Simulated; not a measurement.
# Thickness series of a Mg/MoS2/ZrN junction, part 6 of 6

How fast does the current through Mg/MoS2/ZrN fall with each added layer? The lower electrode is Mg hcp(0001), the upper one ZrN rock salt(111); the barrier is MoS2 3R layers (two layers in the relaxed core). In the first transport cell, after relaxation, the nearest pair of electrode and barrier is Mg–S at 2.58 Å, along the normal, at the lower face and N–S at 3.24 Å, at a slant, too long for a bond, at the upper one. A gap without bonds adds to the barrier. All share a net of side 3.17 Å, which strains the lower electrode by -0.6 %, the upper one by -2.5 % and the barrier by +0.0 %, against typed lattice constants near PBE's. The first steps treat the bulk electrodes alone.

PBE+D3(BJ) DFT, plane waves, PAW files (the session's first sound run).

So far, transmission at the Fermi level (a spin, zone mean): step 5 (transmission over a wide range of energy) 5.7e-4; step 6 (conductance, atomic planes in the barrier 3, gap between the electrodes 8.39 Å) 0.00728; step 7 (conductance on a fine mesh, 32 atoms) 5.1e-4; step 8 (conductance on a fine mesh, atomic planes in the barrier 9, gap between the …) 3.0e-5; step 11 (a repeat with changed settings, 32 atoms: output.transmission.temperature = …) 5.7e-4.

**12. The same cell, other settings, 29 atoms**

This step: PBE DFT, plane waves, PAW files; ballistic transmission by layer matching between semi-infinite leads; changed: kpoints.mp_grid.grid = [8, 8, 1].

System of this step: Mg/MoS2/ZrN. The cell holds 29 atoms: 11 Mg, 2 S, 1 Mo, 8 N and 7 Zr. Its edges and angles: a = 3.170 Å, b = 3.170 Å, c = 65.827 Å, α = 90.0°, β = 90.0°, γ = 120.0°. Regions: left electrode, 11 atoms (11 Mg); barrier, 3 atoms (2 S and 1 Mo); right electrode, 15 atoms (8 N and 7 Zr). Vacuum lies along c.

This run repeats an earlier one, its twin (the conductance run, 3 atomic planes between the electrodes), with one setting changed (kpoints.mp_grid.grid; files written aside). It is meant to test whether the SCF mesh is converged. Where the input is shown as a difference, that is against the step before, not the twin.

Contents of input.yaml:

```yaml
crystal:
  lattice:
    - [3.17, 0.0, 0.0]
    - [-1.585, 2.74530053, 0.0]
    - [0.0, 0.0, 65.8265359825]
  atoms:
    - { symbol: Mg, position: [0.0, 0.0, 0.1063400936] }
    - { symbol: Mg, position: [0.33333333, 0.66666667, 0.144696723] }
    - { symbol: Mg, position: [0.0, 0.0, 0.1830533524] }
    - { symbol: Mg, position: [0.33333333, 0.66666667, 0.2214099818] }
    - { symbol: Mg, position: [0.0, 0.0, 0.2597666112] }
    - { symbol: Mg, position: [0.33333333, 0.66666667, 0.2981232406] }
    - { symbol: Mg, position: [0.0, 0.0, 0.33647987] }
    - { symbol: Mg, position: [0.33333333, 0.66666667, 0.3748364994] }
    - { symbol: Mg, position: [0.0, 0.0, 0.4131931288] }
    - { symbol: Mg, position: [0.33333333, 0.66666667, 0.4515497582] }
    - { symbol: Mg, position: [0.0, 0.0, 0.4893145089] }
    - { symbol: S, position: [0.0, 0.0, 0.528554479] }
    - { symbol: Mo, position: [0.66666667, 0.33333333, 0.5524793549] }
    - { symbol: S, position: [0.0, 0.0, 0.5761879638] }
    - { symbol: "N", position: [0.33333333, 0.66666667, 0.6167370019] }
    - { symbol: Zr, position: [0.66666667, 0.33333333, 0.6300531123] }
    - { symbol: "N", position: [0.0, 0.0, 0.650330558] }
    - { symbol: Zr, position: [0.33333333, 0.66666667, 0.6706080037] }
    - { symbol: "N", position: [0.66666667, 0.33333333, 0.6908854494] }
    - { symbol: Zr, position: [0.0, 0.0, 0.7111628951] }
    - { symbol: "N", position: [0.33333333, 0.66666667, 0.7314403408] }
    - { symbol: Zr, position: [0.66666667, 0.33333333, 0.7517177865] }
    - { symbol: "N", position: [0.0, 0.0, 0.7719952322] }
    - { symbol: Zr, position: [0.33333333, 0.66666667, 0.7922726779] }
    - { symbol: "N", position: [0.66666667, 0.33333333, 0.8125501236] }
    - { symbol: Zr, position: [0.0, 0.0, 0.8328275693] }
    - { symbol: "N", position: [0.33333333, 0.66666667, 0.853105015] }
    - { symbol: Zr, position: [0.66666667, 0.33333333, 0.8733824607] }
    - { symbol: "N", position: [0.0, 0.0, 0.8936599064] }
kpoints:
  mp_grid: { grid: [8, 8, 1] }
scf:
  occupations: { method: fermi_dirac, width: 0.1 }
  max_iter: 150
hamiltonian:
  xc: pbe
output:
  transmission:
    kmesh: [30, 30]
    e_range: [-0.26, 0.27]
    de: 0.0375
    leads: [[4, 6], [21, 23]]
```

The run is started by

```
> dft run input.yaml --threads 4 --pin off --max-ram 10240MiB --backend cpu --events-out ev --progress --plain --runs-dir out
```

Numbers of over 12 decimals in the logs are rounded to 6 here.

Log:

```text
[...]
Crystal: 29 atoms, lattice volume = 572.862 Å³
Basis set: ecut = 420 eV, 11175 PW (Γ)
Bands: 159, of which v1, the nominal top of the filled ones, is band 130 counted from 1 (129 counted from 0)
Symmetry: 6 space group operations
[...]
k-points: 10 of 64 (time reversal used)
[...]
SCF iter   1: F=—  HF=-60308.769110 eV  |F-HF|=—  |Δ(HF+E_count)|=         —  Δρ=2.44e-2  dr2=1.67e3  ethr=1.77e-3  ⟨swp⟩=9.9  Hψ=7964  notcnv=0  defer=2
[...]
SCF iter  12: F=-60304.051785 eV  HF=-60304.051785 eV  |F-HF|=8.01e-9  |Δ(HF+E_count)|=   5.01e-8  Δρ=1.24e-6  dr2=2.42e-8  ethr=3.85e-11  ⟨swp⟩=3.1  Hψ=3360  notcnv=0
SCF 1 converged in 12 iterations: F = -60304.051785 eV  dr2 = 2.42e-8
[...]
transmission: 506 of 5005 steps passed
transmission: 1001 of 5005 steps passed
[...]
transmission: 5005 of 5005 steps passed
SCF converged after 12 iterations
Free energy (F): -60304.051785 eV
[...]
Internal energy: -60303.751374 eV  (E = F + TS)
E sigma→0 (E₀):  -60303.901579 eV
Entropy (-TS):   -0.300411 eV (-10.359 meV/atom)
Fermi energy:    7.679028 eV
[...]
--- Band table (eV; the first three rows and the last of 10) ---
  k-point 0: bands = [... 126 lower, 7.0527, 7.3391, 7.3391, 7.3588, 7.6867, 7.6867, 7.8728, 7.9357, ... 25 higher]
  k-point 1: bands = [... 126 lower, 6.8086, 7.1645, 7.2270, 7.3260, 7.6466, 7.8815, 8.0093, 8.0762, ... 25 higher]
  k-point 2: bands = [... 126 lower, 6.6276, 7.1181, 7.1713, 7.3535, 7.6711, 7.7827, 8.5182, 8.5852, ... 25 higher]
  k-point 9: bands = [... 126 lower, 7.3649, 7.3808, 7.5127, 7.9991, 8.1509, 8.3095, 8.3447, 8.5128, ... 25 higher]
--- Transmission ---
  basis      : 85 plane waves across, 55 finite elements along
  points     : 91, standing for a mesh of 30 x 30
[...]
filled         : 5.2 meV over the level at which it is neutral
    channels       : 8.611111e-1 a spin
[...]
slowest decay  : 0.0162 /Å at (0.3000, 0.0000)
[...]
filled         : 9.5 meV under the level at which it is neutral
    channels       : 1.286667e0 a spin
[...]
slowest decay  : 0.1589 /Å at (0.3333, 0.3000)
  junction   : crystal 0 to crystal 1, 19.06 to 49.33 Å
    transmission   : 7.395410e-3 a spin
[...]
resistance     : 1.4971e-1 Ω µm² beyond half of each lead's own
```

Elapsed: 2.3 min, on 4 threads of Arm Neoverse V2, shared host; peak memory 2.3 GiB; 8.4 min of CPU time.

Residual by cycle:

cycle, log10 residual and a bar from the least value:
```
        1        3.2 ##############################
        2        2.0 ###########################
        3        0.6 #######################
        4       -0.3 ####################
        5       -0.5 ####################
        6       -1.6 #################
        7       -3.0 #############
        8       -4.0 ##########
        9       -4.7 ########
       10       -6.0 #####
       11       -6.9 ##
       12       -7.6
```

The run finished with changed settings (kpoints.mp_grid.grid = [8, 8, 1]); it serves as a test.

The conductance is 6.6e12 S/m² against 6.4e12 S/m² in the twin: a change of +3 %, at 0.73 times the CPU time.

The two runs compared:

```csv
quantity,this run,sound run,difference
free energy (eV),-60304.05,-60303.96,-0.0914
Fermi energy (eV),7.6790,7.6544,0.0246
"transmission at the Fermi level (a spin, zone mean)",0.0073954,0.0072819,1.1e-4
channels of the lower lead,0.86111,0.89444,-0.0333
channels of the upper lead,1.2867,1.2933,-0.00667
potential step in the lower lead (meV),91.4,34.3,57.1
ballistic conductance of the lower lead (S/m²),7.754e14,7.646e14,1.1e13
potential step in the upper lead (meV),11.3,6.2,5.10
ballistic conductance of the upper lead (S/m²),1.159e15,1.147e15,1.2e13
junction conductance (S/m²),6.632e12,6.438e12,1.9e11
```

The two runs differ clearly in the potential step in the lower lead: 91.4 meV against 34.3 meV.

**13. Outcome**

```yaml
1_g_at_8p39_a_gap: 0.155 Ω um²
1_g_at_20p3_a_gap: 45.8 Ω um²
decay_constant_beta: 0.48 Å⁻¹
```

**Reading.** A fit of ln G against d gives β = 0.48 Å⁻¹, and step by step the slopes are 0.43 and 0.53 Å⁻¹. They differ by more than a fifth, so the fit is an average; how much of this is a real bend and how much error of the runs wasn't traced. At the Fermi level the layers of the barrier in the wide-window run (6 planes) hold from 0.013 to 0.17 states an eV and atom. The program's largest error estimate on these conductances is 105 %, from the leads' potential steps, in the run that gave 5.1e11 S/m², so that value may be off by a large factor, and what is derived from it shares the doubt. In 3 of these 3 runs a lead's potential steps by more than 25 meV, which the program flags as too much. No spin-orbit coupling, phonons, disorder or image charges enter; the interfaces are ordered, one cell wide and lattice-matched by strain. Semilocal gaps are too small, which can bring a band edge of the barrier nearer to the Fermi level than it is.

[Logs are printed without paths, hosts, clocks, repeated set-up lines and the standing remarks that a program may print on its own settings, such as how far it seeks lower states.]

[Hosts, paths, dates, database ids (printed as entryN), source tags and the programs' standing remarks are cut or masked in the printed files.]
